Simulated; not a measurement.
## Simulated STM of Rh(110)-(2x1)-Pb surface alloy: cost of one run

Plane-wave DFT, LDA, built-in PAW; Tersoff-Hamann images, but for the change named below. The cell holds 10 atoms.

Input file input.yaml:

```yaml
crystal:
  lattice:
    - [3.8, 0.0, 0.0]
    - [0.0, 5.374011537, 0.0]
    - [0.0, 0.0, 22.738011537]
  atoms:
    - { symbol: Rh, position: [0.0, 0.0, 0.3738233656] }
    - { symbol: Rh, position: [0.0, 0.5, 0.3738233656] }
    - { symbol: Rh, position: [0.5, 0.25, 0.4329095738] }
    - { symbol: Rh, position: [0.5, 0.75, 0.4329095738] }
    - { symbol: Rh, position: [0.0, 0.0, 0.490626598] }
    - { symbol: Rh, position: [0.0, 0.5, 0.491735608] }
    - { symbol: Rh, position: [0.5, 0.2469208248, 0.5525428137] }
    - { symbol: Rh, position: [0.5, 0.7530791752, 0.5525428137] }
    - { symbol: Rh, position: [0.0, 0.0, 0.60919691] }
    - { symbol: Pb, position: [0.0, 0.5, 0.6322253086] }
kpoints:
  mp_grid: { grid: [16, 12, 1] }
hamiltonian:
  xc: lda
scf:
  occupations: { method: fermi_dirac, width: 0.05 }
  convergence: { dr2_threshold: 1.0e-09 }
  n_extra_bands: 22
efield:
  axis: 3
  dipole_correction: true
  ramp_position: 0.97
  ramp_width: 0.06
output:
  band_densities: [{ e_range: [-1.0, 0] }, { e_range: [0, 1.0] }]
  write_potential: true
  write_density: true
  volumetric_format: npy
```

Run with:

```
$ dft run input.yaml --threads 4 --pin off --max-ram 6144MiB --backend cpu --events-out ev --progress --plain --runs-dir out
```

The cutoff in use is 420 eV. For reference, a run of the same kind (10 atoms, 6 k-points, 106 bands and 9,031 plane waves; 13 SCF cycles) took 9.8 s and 1.3 GiB on the same hardware.

Q: Estimate wall time and peak memory on 4 threads of Arm Neoverse V2, shared host.

A cutoff of 420 eV is a sphere of radius 10.5 Å⁻¹, so a cell of 464 Å³ holds about V·G³/6π² = 9,075 plane waves. At two electrons a band, the 167 electrons need 84 bands, and 22 more are carried. Symmetry cuts the 16×12×1 mesh from 192 to 63 points. The run has 63 k-points, 106 bands and 9,031 plane waves. Taking the work of a cycle as k-points × spins × bands × plane waves, that is 10 times the reference, or 1.7 min at the reference's 13 cycles. The run needed as many. One copy of the wavefunctions takes 0.9 GiB at 16 bytes a coefficient, against 0.086 GiB in the reference; grids, projectors and work arrays come on top. Measured: about 2 min, with a peak of 3.4 GiB. The estimate holds within 25 %.

[Logs are printed without paths, hosts, clocks, repeated set-up lines and the standing remarks that a program may print on its own settings, such as how far it seeks lower states.]

[Hosts, paths, dates, database ids (printed as entryN), source tags and the programs' standing remarks are cut or masked in the printed files.]
